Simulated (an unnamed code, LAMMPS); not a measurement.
# Liquid K(F,Br) at 1100 K (94 atoms): cost and accuracy of settings, part 2 of 3

One fixed geometry of liquid K(F,Br) at 1100 K (94 atoms) is solved on a ladder of settings. A setting counts as converged where the r.m.s. difference of forces stays under 1 % of the r.m.s. force.

unnamed code; Kohn-Sham DFT, PBE, PAW (set soft_2), plane waves.

The cell: 47 K, 18 F and 29 Br. The network of bonds at the start is that of the classical potential that made the cell. The ion parameters were fitted for water, not for melts. Sampling is at Γ alone, for a cell whose shortest periodic width is 15 Å.

So far. Step 4 (R2SCAN+rVV10 (500 eV)): Forces differ from the reference by 30 meV/Å r.m.s., 10 % of their size; the pressure by -0.82 GPa and the gap by +0.43 eV. It took 6.3 min and 10 cycles; the reference's time can't be set against it, since the two runs asked for unlike analyses.

### 5. Spin polarised

Spin is switched on, but no starting moments are typed.

This step: Kohn-Sham DFT, PBE, PAW (set soft_2), plane waves (unnamed code).

Contents of input.yaml:

```yaml
crystal:
  lattice:
    - [15.4877, 0.0, 0.0]
    - [0.0, 15.4877, 0.0]
    - [0.0, 0.0, 15.4877]
  atoms:
    [... the 94 atom lines of step 3 ...]
kpoints:
  mp_grid: { grid: [1, 1, 1] }
hamiltonian:
  xc: pbe
scf:
  occupations: { method: fixed }
output:
  forces: true
  stress: true
  populations: intrinsic
  dos:
    method: { smearing: { sigma: 0.08 } }
    de: 0.1
    projected: { site_lists: { Br: [Br], F: [F], K: [K] } }
  eigenvalues: true
magnetization:
  spin_polarized: true
```

Started as:

```sh
> dft run input.yaml --threads 8 --pin off --max-ram 15872MiB --backend cpu --events-out ev --progress --plain --runs-dir out
```

Numbers of over 12 decimals in the logs are rounded to 6 here.

What it wrote:

```text
[...]
Crystal: 94 atoms, lattice volume = 3715.017 Å³
Basis set: ecut = 420 eV, 72599 PW (Γ), exchange–correlation on 216×216×216 points (8 copies of the dense FFT grid, shifted against one another)
Bands: 470, of which v1, the nominal top of the filled ones, is band 376 counted from 1 (375 counted from 0)
Symmetry: 1 space group operations
[...]
k-points: 1
[...]
SCF iter   1: F=—  HF=-167904.793341 eV  |F-HF|=—  |Δ(HF+E_count)|=         —  Δρ=1.22e-1 (↑1.22e-1 ↓1.22e-1)  dr2=4.62e3  dr2_m=0.00e0  M=0.000 μB ∫|m|=0.000 μB  β_m=0.30  ethr=3.10e-3  ⟨swp⟩=8.0  Hψ=1674  notcnv=0  defer=88
[...]
spin=Collinear: Resta preconditioning applied to the charge; magnetization (m = ρ↑ − ρ↓) channel mixes plain (no charge-response kernel on spin).
SCF iter   2: F=—  HF=-167752.890224 eV  |F-HF|=—  |Δ(HF+E_count)|=    1.52e2  Δρ=4.83e-2 (↑4.83e-2 ↓4.83e-2)  dr2=2.82e2  dr2_m=0.00e0  M=0.000 μB ∫|m|=0.000 μB  β_m=0.27  ethr=3.10e-3  ⟨swp⟩=7.0  Hψ=1925  notcnv=0  defer=91
SCF iter   3: F=—  HF=-167698.128156 eV  |F-HF|=—  |Δ(HF+E_count)|=    5.48e1  Δρ=2.55e-2 (↑2.55e-2 ↓2.55e-2)  dr2=9.50e1  dr2_m=0.00e0  M=0.000 μB ∫|m|=0.000 μB  β_m=0.63  ethr=3.10e-3  ⟨swp⟩=4.0  Hψ=1026  notcnv=0  defer=90
[...]
SCF iter  18: F=—  HF=-167668.838843 eV  |F-HF|=—  |Δ(HF+E_count)|=   5.44e-7  Δρ=7.44e-7 (↑7.44e-7 ↓7.44e-7)  dr2=1.87e-7  dr2_m=0.00e0  M=0.000 μB ∫|m|=0.000 μB  β_m=0.81  ethr=4.30e-10  ⟨swp⟩=2.0  Hψ=712  notcnv=0  defer=92
SCF iter  19: F=-167668.838844 eV  HF=-167668.838844 eV  |F-HF|=3.35e-9  |Δ(HF+E_count)|=   1.42e-7  Δρ=4.82e-7 (↑4.82e-7 ↓4.82e-7)  dr2=5.84e-8  dr2_m=0.00e0  M=0.000 μB ∫|m|=0.000 μB  ethr=1.33e-11  ⟨swp⟩=21.0  Hψ=3292  notcnv=0
SCF 1 converged in 19 iterations: F = -167668.838844 eV  dr2 = 5.84e-8
[...]
SCF converged after 19 iterations
Magnetization: 0.0000 μB (376.0000 up, 376.0000 down)
Absolute magnetization: 0.0000 μB (∫|ρ↑−ρ↓|)
[...]
Per-site moments (μB) at R_I (Å): [(0.0, 1.074972), (0.0, 1.310398), (0.0, 1.076065), (0.0, 1.162178), (0.0, 1.198084), (0.0, 1.138988), (0.0, 0.969298), (0.0, 1.151794), [...]
Free energy (F): -167668.838844 eV
[...]
Internal energy: -167668.838844 eV  (E = F + TS)
E sigma→0 (E₀):  -167668.838844 eV
Fermi energy:    0.737369 eV
[...]
Σ components = -167668.838844   (vs F -167668.838844, Δ=0.00e0)
--- Forces (eV/Å), atoms counted from 1 ---
  atom   1  K      0.38894211     0.14343629    -0.21820495
  atom   2  K      0.03096690     0.17130943    -0.09310742
  atom   3  K      0.28566732     0.19913355    -0.28352406
  atom   4  K      0.26045853    -0.30772383    -0.72542704
[...]
atom  94  Br    -0.08297936     0.38565048    -0.19490210
  max |Σ_I F_I| component: 3.08e-5 eV/Å
--- Stress (GPa, compression-positive) ---
       -0.416188      -0.063981       0.099857
       -0.063981      -0.235237       0.226371
        0.099857       0.226371      -0.668307
  P = ⅓ Tr σ = -0.4399 GPa (-4.399 kbar)
--- Band table (eV) ---
[...]
--- intrinsic populations: 94 sites ---
  site symbol       q [e]    m [muB]
     0      K      8.2078     0.0000
     1      K      8.2310     0.0000
     2      K      8.1793     0.0000
[...]
93     Br      7.7567     0.0000
  spilling = 0.000000 (of n_electrons = 752.000000)
```

Run time: 1.8 min. Hardware: 8 threads of Arm Neoverse N1, shared host; peak memory 5.5 GiB.

The program notes that spin was on with no starting moments.

Forces differ from the reference by 0.006 meV/Å r.m.s., 0.002 % of their size. The run ended on the unpolarised solution; from a start without moments that doesn't show that none is preferred.

Numbers from this run:

| Quantity | Value |
| --- | --- |
| free energy | -167668.8388 eV |
| free energy per atom | -1783.7111 eV/atom |
| SCF cycles | 19 |
| pressure | -0.4399 GPa |
| r.m.s. force component | 0.2977 eV/Å |
| longest force | 1.265 eV/Å |
| Fermi energy | 0.7374 eV |
| gap (highest filled to lowest empty level) | 2.627 eV |

Length of the force by element and coordination:

```csv
element,coordination,atoms,mean length of the force (eV/Å),spread,least,most
Br,all,29,0.417,0.170,0.174,0.939
Br,2,1,0.272,0,0.272,0.272
Br,3,1,0.718,0,0.718,0.718
Br,4,13,0.386,0.130,0.174,0.667
Br,5,10,0.369,0.122,0.185,0.603
Br,6,3,0.482,0.104,0.351,0.606
Br,7,1,0.939,0,0.939,0.939
F,all,18,0.480,0.172,0.218,0.845
F,3,2,0.440,0.0973,0.343,0.538
F,4,11,0.434,0.156,0.218,0.788
F,5,5,0.599,0.172,0.4,0.845
K,all,47,0.500,0.239,0.106,1.27
K,3,5,0.482,0.182,0.177,0.734
K,4,23,0.470,0.235,0.106,1.03
K,5,14,0.575,0.259,0.177,1.27
K,6,5,0.449,0.197,0.137,0.705
```

Intrinsic-atomic-orbital charges by element and coordination:

```csv
element,coordination,atoms,mean charge (e),spread,least,most
Br,all,29,-0.748,0.0147,-0.792,-0.707
Br,2,1,-0.792,0,-0.792,-0.792
Br,3,1,-0.771,0,-0.771,-0.771
Br,4,13,-0.753,0.0075,-0.763,-0.739
Br,5,10,-0.742,0.0049,-0.750,-0.733
Br,6,3,-0.736,0.002,-0.739,-0.735
Br,7,1,-0.707,0,-0.707,-0.707
F,all,18,-0.880,0.0064,-0.891,-0.868
F,3,2,-0.881,0.0066,-0.887,-0.874
F,4,11,-0.882,0.0059,-0.891,-0.871
F,5,5,-0.875,0.0047,-0.883,-0.868
K,all,47,0.798,0.0245,0.745,0.875
K,3,5,0.814,0.033,0.779,0.875
K,4,23,0.801,0.021,0.757,0.832
K,5,14,0.786,0.0228,0.745,0.808
K,6,5,0.808,0.017,0.792,0.835
```

Density of states as counts of states in windows of 1 eV (from the Fermi level), total and the larger projections:

```csv
from (eV),to (eV),total up,total down,Br p,F p,K s,Br s,K p
-14,-13,53.5,53.5,0.2,0.1,2.0,28.0,76.5
-13,-12,97.5,97.5,0.5,0.3,1.1,22.9,170.1
-12,-11,18.0,18.0,0.1,0.1,0.1,2.4,33.3
-11,-4,0.0,0.0,0.0,0.0,0.0,0.0,0.0
-4,-3,3.0,3.0,0.1,5.7,0.1,0.0,0.0
-3,-2,23.9,23.9,14.3,31.3,1.3,0.0,0.3
-2,-1,80.3,80.3,105.3,48.9,3.8,0.1,0.7
-1,0,33.1,33.1,45.8,18.7,0.8,0.0,0.2
0,1,0.6,0.6,1.3,0.0,0.0,0.0,0.0
1,2,0.0,0.0,0.0,0.0,0.0,0.0,0.0
2,3,1.0,1.0,0.0,0.0,1.6,0.2,0.0
3,4,6.9,6.9,0.8,0.2,10.3,0.7,0.1
4,5,17.3,17.3,1.5,0.4,21.4,0.9,0.2
```

The curve was stored every 0.10 eV, coarse against its broadening of 0.08 eV, so these counts are rough.

With fixed occupations the program's Fermi level is the highest filled level; weight inside the gap is the broadening of levels at its edges.

Between -26 and -14 eV lie 38 more states.

The stored curve holds about 658 of the 752 electrons; the rest, give or take the few that broadening carries across the Fermi level, lie in deeper levels below its range.

The levels nearest the highest filled one (over half full), pooled over k-points and spins:

| level less the highest filled one (eV) | occupation |
| --- | --- |
| -0.398 | 1 |
| -0.398 | 1 |
| -0.326 | 1 |
| -0.326 | 1 |
| 0 | 1 |
| 0 | 1 |
| 2.63 | 0 |
| 2.63 | 0 |
| 3.18 | 0 |
| 3.18 | 0 |
| 3.49 | 0 |
| 3.49 | 0 |

### 6. Support functions medium

With localised support functions most steps grow linearly with size, though the diagonalisation grows faster unless the density matrix is cut; this run measures error and cost at this size. Besides, the program derives a nominal cutoff of 631 eV for this run, against the reference's 420.

This step: Kohn-Sham DFT, PBE, PAW (set soft_2), localised support functions (medium) (unnamed code).

input.yaml, the sections that differ from step 5:

```yaml
scf:
  occupations: { method: fixed }
  eigensolver: { kind: { support_functions: { accuracy: medium } } }
  mixing: { beta: 0.4 }
  max_iter: 150
output:
  forces: true
  stress: true
  populations: true
  dos:
    method: { smearing: { sigma: 0.08 } }
    de: 0.1
    projected: { site_lists: { Br: [Br], F: [F], K: [K] } }
  eigenvalues: true
# crystal, kpoints, hamiltonian: as in step 5
# magnetization: removed
```

What it wrote:

```text
Warning: scf.eigensolver.kind.support_functions: disabling space-group detection — the functions' gradient is summed over unrotated k-points, so no spatial operation reduces the k-mesh or symmetrises the density; time reversal is kept, so that k and −k are solved as one point where they differ and the mesh holds both, and exact exchange and, on two spinor components, a DFT+U term hold to it where the run has them: [...]
Warning: basis.ecutwfc = 631 eV, auto-derived: no grid that the accuracy of the support functions lays serves the files at the lower one that their records recommend; a deck with other species or settings can derive another value
settings of this run that can trade accuracy for cost: scf.eigensolver.kind.support_functions [...]
[...]
Crystal: 94 atoms, lattice volume = 3715.017 Å³
Basis set: ecut = 631 eV, 133819 PW (Γ), exchange–correlation on 256×256×256 points (8 copies of the dense FFT grid, shifted against one another)
Bands: 452, of which v1, the nominal top of the filled ones, is band 376 counted from 1 (375 counted from 0)
Symmetry: 1 space group operations
k-points: 1
[...]
SCF iter   1: F=—  HF=-167832.287393 eV  |F-HF|=—  |Δ(HF+E_count)|=         —  Δρ=2.07e-1  dr2=3.16e3  ethr=1.00e-1
[...]
SCF iter  20: F=—  HF=-167668.949916 eV  |F-HF|=—  |Δ(HF+E_count)|=   1.51e-3  Δρ=4.54e-6  dr2=1.94e-6  ethr=5.97e-10  κ⁻¹=1.9e-4(r=7)
SCF iter  21: F=-167668.952812 eV  HF=-167668.952812 eV  |F-HF|=1.53e-7  |Δ(HF+E_count)|=   2.90e-3  Δρ=4.69e-6  dr2=1.06e-6  ethr=2.58e-10
SCF 1 converged in 21 iterations: F = -167668.994841 eV  dr2 = 1.06e-6
[...]
output.dos: on the support functions the solved levels are converged up to 5.538 eV from the Fermi level, so that the curves end at 5.027 eV, below the run's highest bands: a larger scf.n_extra_bands or scf.max_iter (beside forces or a stress its default or more) can extend them
SCF converged after 21 iterations
Stability not checked: this state was not tested for a lower state beside it, because the mixer in use, unlike msr1, does not test its closes by its own steps (another_mixer; see scf.mixing.algorithm and scf.lower_state_search)
Free energy (F): -167668.994841 eV
[...]
Internal energy: -167668.994841 eV  (E = F + TS)
E sigma→0 (E₀):  -167668.994841 eV
Fermi energy:    0.738202 eV
[...]
Σ components = -167668.994841   (vs F -167668.994841, Δ=0.00e0)
--- Forces (eV/Å), atoms counted from 1 ---
  atom   1  K      0.38899347     0.14330144    -0.21813297
  atom   2  K      0.03029813     0.17093979    -0.09297729
  atom   3  K      0.28596849     0.19924287    -0.28337301
  atom   4  K      0.26028213    -0.30800453    -0.72600115
[...]
atom  94  Br    -0.08270551     0.38602478    -0.19435967
  max |Σ_I F_I| component: 3.52e-3 eV/Å
--- Stress (GPa, compression-positive) ---
       -0.414724      -0.063985       0.099997
       -0.063985      -0.234220       0.226683
        0.099997       0.226683      -0.667157
  P = ⅓ Tr σ = -0.4387 GPa (-4.387 kbar)
--- Band table (eV) ---
[...]
--- Löwdin populations: 94 sites ---
  site symbol       q [e]
     0      K      8.2150
     1      K      8.2390
     2      K      8.1841
[...]
93     Br      7.6855
  spilling = 0.004325 (of n_electrons = 752.000000)
[...]
```

It took 7 min on 8 threads; peak memory 8.1 GiB; 55 min of CPU time.

The program notes that the band table was not solved further than the SCF left it and it switched symmetry off.

Keys that differ from the reference: support_functions.accuracy = "medium", scf.max_iter = 150 and scf.mixing.beta = 0.4.

Forces differ from the reference by 0.28 meV/Å r.m.s., 0.096 % of their size, well within a tolerance of 1 %; the energy by -1.7 meV/atom. It took 7 min and 21 cycles; the reference's time can't be set against it, since the two runs asked for unlike analyses.

### 7. Cutoff 500 eV

A higher cutoff tests whether the basis of the reference is converged. It goes from 420 to 500 eV.

This step: Kohn-Sham DFT, PBE, PAW (set soft_2), plane waves (unnamed code).

input.yaml, the sections that differ from step 6:

```yaml
scf:
  occupations: { method: fixed }
output:
  forces: true
  stress: true
  populations: intrinsic
  dos:
    method: { smearing: { sigma: 0.1 } }
    de: 0.1
    projected: { site_lists: { Br: [Br], F: [F], K: [K] } }
  eigenvalues: true
basis:
  ecutwfc: "500 eV"
# crystal, kpoints, hamiltonian: as in step 6
```

What it wrote:

```text
[...]
Crystal: 94 atoms, lattice volume = 3715.017 Å³
Basis set: ecut = 500 eV, 94341 PW (Γ), exchange–correlation on 240×240×240 points (8 copies of the dense FFT grid, shifted against one another)
Bands: 470, of which v1, the nominal top of the filled ones, is band 376 counted from 1 (375 counted from 0)
Symmetry: 1 space group operations
[...]
k-points: 1
[...]
SCF iter   1: F=—  HF=-167668.974761 eV  |F-HF|=—  |Δ(HF+E_count)|=         —  Δρ=1.02e-3  dr2=1.43e-1  ethr=1.77e-3  ⟨swp⟩=5.0  Hψ=1480  notcnv=0  defer=92
[...]
SCF iter   9: F=—  HF=-167668.939181 eV  |F-HF|=—  |Δ(HF+E_count)|=   4.91e-7  Δρ=2.25e-6  dr2=1.27e-7  ethr=1.33e-11  ⟨swp⟩=23.0  Hψ=3387  notcnv=0
SCF iter  10: F=-167668.939181 eV  HF=-167668.939181 eV  |F-HF|=5.06e-9  |Δ(HF+E_count)|=   1.02e-8  Δρ=3.95e-7  dr2=5.56e-9  ethr=1.33e-11  ⟨swp⟩=4.0  Hψ=1300  notcnv=0
SCF 1 converged in 10 iterations: F = -167668.939181 eV  dr2 = 5.56e-9
[...]
SCF converged after 10 iterations
Free energy (F): -167668.939181 eV
[...]
Internal energy: -167668.939181 eV  (E = F + TS)
E sigma→0 (E₀):  -167668.939181 eV
Fermi energy:    0.737341 eV
[...]
Σ components = -167668.939181   (vs F -167668.939181, Δ=0.00e0)
--- Forces (eV/Å), atoms counted from 1 ---
  atom   1  K      0.38889738     0.14345189    -0.21809377
  atom   2  K      0.03093532     0.17132342    -0.09310439
  atom   3  K      0.28570454     0.19922040    -0.28342247
  atom   4  K      0.26042377    -0.30757710    -0.72536902
[...]
atom  94  Br    -0.08300052     0.38563261    -0.19495958
  max |Σ_I F_I| component: 1.83e-5 eV/Å
--- Stress (GPa, compression-positive) ---
       -0.415773      -0.063974       0.099838
       -0.063974      -0.234884       0.226389
        0.099838       0.226389      -0.667904
  P = ⅓ Tr σ = -0.4395 GPa (-4.395 kbar)
--- Band table (eV) ---
[...]
--- intrinsic populations: 94 sites ---
  site symbol       q [e]
     0      K      8.2078
     1      K      8.2310
     2      K      8.1794
[...]
93     Br      7.7567
  spilling = -0.000000 (of n_electrons = 752.000000)
```

It took 91 s on 8 threads; peak memory 6 GiB.

Forces differ from the reference by 0.084 meV/Å r.m.s., 0.028 % of their size, well within a tolerance of 1 %; the energy by -1.1 meV/atom.

### 8. Cutoff 200 eV

A lower cutoff means fewer plane waves; the question is what that does to the forces. It goes from 420 to 200 eV.

input.yaml, the sections that differ from step 7:

```yaml
output:
  forces: true
  stress: true
  populations: true
  dos:
    method: { smearing: { sigma: 0.15 } }
    de: 0.1
    projected: { site_lists: { Br: [Br], F: [F], K: [K] } }
  eigenvalues: true
basis:
  ecutwfc: "200 eV"
# crystal, kpoints, hamiltonian, scf: as in step 7
```

What it wrote:

```text
Warning: basis.ecutwfc = 200 eV is below the records' recommended 420 eV, and the density's cutoff is lower with it unless basis.ecutrho_ratio is high enough to keep the records' density cutoff: compare with a run at a higher cutoff
[...]
Crystal: 94 atoms, lattice volume = 3715.017 Å³
Basis set: ecut = 200 eV, 23847 PW (Γ), exchange–correlation on 144×144×144 points (8 copies of the dense FFT grid, shifted against one another)
Bands: 470, of which v1, the nominal top of the filled ones, is band 376 counted from 1 (375 counted from 0)
Symmetry: 1 space group operations
[...]
k-points: 1
[...]
SCF iter   1: F=—  HF=-167432.880582 eV  |F-HF|=—  |Δ(HF+E_count)|=         —  Δρ=7.34e-2  dr2=8.00e1  ethr=1.77e-3  ⟨swp⟩=5.0  Hψ=1478  notcnv=0  defer=92
[...]
SCF iter  11: F=-167408.192891 eV  HF=-167408.192891 eV  |F-HF|=5.36e-9  |Δ(HF+E_count)|=   3.13e-8  Δρ=7.77e-7  dr2=1.73e-8  ethr=1.33e-11  ⟨swp⟩=3.0  Hψ=1178  notcnv=0
SCF 1 converged in 11 iterations: F = -167408.192891 eV  dr2 = 1.73e-8
[...]
SCF converged after 11 iterations
Free energy (F): -167408.192891 eV
[...]
Internal energy: -167408.192891 eV  (E = F + TS)
E sigma→0 (E₀):  -167408.192891 eV
Fermi energy:    0.737889 eV
[...]
--- Forces (eV/Å), atoms counted from 1 ---
  atom   1  K      0.39707285     0.13014249    -0.17579195
  atom   2  K      0.02939040     0.16112294    -0.08842629
  atom   3  K      0.30273122     0.16850290    -0.32242596
  atom   4  K      0.26905802    -0.24706537    -0.70251711
  atom   5  K      0.33837602    -1.25488392    -0.23521196
  atom   6  K      0.18396967     0.31409166     0.53111713
  atom   7  K      0.22694271    -0.19916104     0.59544129
  atom   8  K     -0.00213699    -0.44340231    -0.20167158
  atom   9  K      0.19973303     0.05180596     0.39766651
  atom  10  K      0.45526890     0.35061372    -0.21825225
  atom  11  K     -0.18524335    -0.07828209     0.41232568
  atom  12  K     -0.29858853     0.13811435    -0.25245775
  atom  13  K      0.18629995     0.06390297    -0.13061759
  atom  14  K      0.13570026    -0.05492150     0.08067178
[...]
atom  93  Br     0.09621192     0.21962079     0.02073598
  atom  94  Br    -0.06966693     0.38865294    -0.18011139
  max |Σ_I F_I| component: 4.69e-4 eV/Å
--- Stress (GPa, compression-positive) ---
       -0.438133      -0.040178       0.088519
       -0.040178      -0.204293       0.215950
        0.088519       0.215950      -0.645882
  P = ⅓ Tr σ = -0.4294 GPa (-4.294 kbar)
--- Band table (eV) ---
[...]
--- Löwdin populations: 94 sites ---
  site symbol       q [e]
     0      K      8.2127
     1      K      8.2396
     2      K      8.1760
[...]
93     Br      7.6859
  spilling = 0.003417 (of n_electrons = 752.000000)
```

The job ended after 29 s (8 threads; peak memory 1.8 GiB; 3.6 min of CPU time).

The program notes that the cutoff lies under the one recommended for these potentials.

Forces differ from the reference by 48 meV/Å r.m.s., 16 % of their size, far over a tolerance of 1 %; the energy by +2773 meV/atom and the gap by +0.0071 eV. The setting is coarser than the default on purpose.

### 9. Functional LDA

LDA has no gradient correction and tends to overbind.

This step: Kohn-Sham DFT, LDA, PAW (set soft_2), plane waves (unnamed code).

Edit input.yaml of step 8 so:

```diff
@@ -10,3 +10,3 @@
 hamiltonian:
-  xc: pbe
+  xc: lda
 scf:
@@ -22,3 +22 @@
   eigenvalues: true
-basis:
-  ecutwfc: "200 eV"
```

What it wrote:

```text
[...]
Crystal: 94 atoms, lattice volume = 3715.017 Å³
Basis set: ecut = 420 eV, 72599 PW (Γ)
Bands: 470, of which v1, the nominal top of the filled ones, is band 376 counted from 1 (375 counted from 0)
Symmetry: 1 space group operations
[...]
k-points: 1
[...]
SCF iter   1: F=—  HF=-162856.625446 eV  |F-HF|=—  |Δ(HF+E_count)|=         —  Δρ=7.44e-3  dr2=1.62e0  ethr=1.77e-3  ⟨swp⟩=5.0  Hψ=1480  notcnv=0  defer=92
[...]
SCF iter   9: F=—  HF=-162856.201819 eV  |F-HF|=—  |Δ(HF+E_count)|=   3.17e-8  Δρ=2.48e-6  dr2=2.74e-7  ethr=5.91e-10  ⟨swp⟩=2.0  Hψ=709  notcnv=0  defer=86
SCF iter  10: F=-162856.201819 eV  HF=-162856.201819 eV  |F-HF|=1.11e-8  |Δ(HF+E_count)|=   4.13e-7  Δρ=1.06e-6  dr2=3.98e-8  ethr=1.33e-11  ⟨swp⟩=22.0  Hψ=3255  notcnv=0
SCF 1 converged in 10 iterations: F = -162856.201819 eV  dr2 = 3.98e-8
[...]
SCF converged after 10 iterations
Free energy (F): -162856.201819 eV
[...]
Internal energy: -162856.201819 eV  (E = F + TS)
E sigma→0 (E₀):  -162856.201819 eV
Fermi energy:    0.445678 eV
[...]
Σ components = -162856.201819   (vs F -162856.201819, Δ=0.00e0)
--- Forces (eV/Å), atoms counted from 1 ---
  atom   1  K      0.39885890     0.24728956    -0.27200084
  atom   2  K      0.00275955     0.05769257    -0.02515518
  atom   3  K      0.37714352     0.16390417    -0.36752097
  atom   4  K      0.12858060    -0.30959865    -0.76191678
[...]
atom  94  Br     0.03218422     0.41419555    -0.08228453
  max |Σ_I F_I| component: 2.27e-4 eV/Å
--- Stress (GPa, compression-positive) ---
       -2.050579      -0.032189       0.154246
       -0.032189      -1.897017       0.278502
        0.154246       0.278502      -2.389975
  P = ⅓ Tr σ = -2.1125 GPa (-21.125 kbar)
--- Band table (eV) ---
[...]
--- Löwdin populations: 94 sites ---
  site symbol       q [e]
     0      K      8.2251
     1      K      8.2503
     2      K      8.1950
[...]
93     Br      7.6647
  spilling = 0.004737 (of n_electrons = 752.000000)
```

The job ended after 66 s (8 threads; peak memory 4.3 GiB; 8.5 min of CPU time).

Forces differ from the reference by 87 meV/Å r.m.s., 29 % of their size; the pressure by -1.7 GPa and the gap by -0.25 eV.

[end of part 2 of 3]

[Logs are printed without paths, hosts, clocks, repeated set-up lines and the standing remarks that a program may print on its own settings, such as how far it seeks lower states.]

[Hosts, paths, dates, database ids (printed as entryN), source tags and the programs' standing remarks are cut or masked in the printed files.]
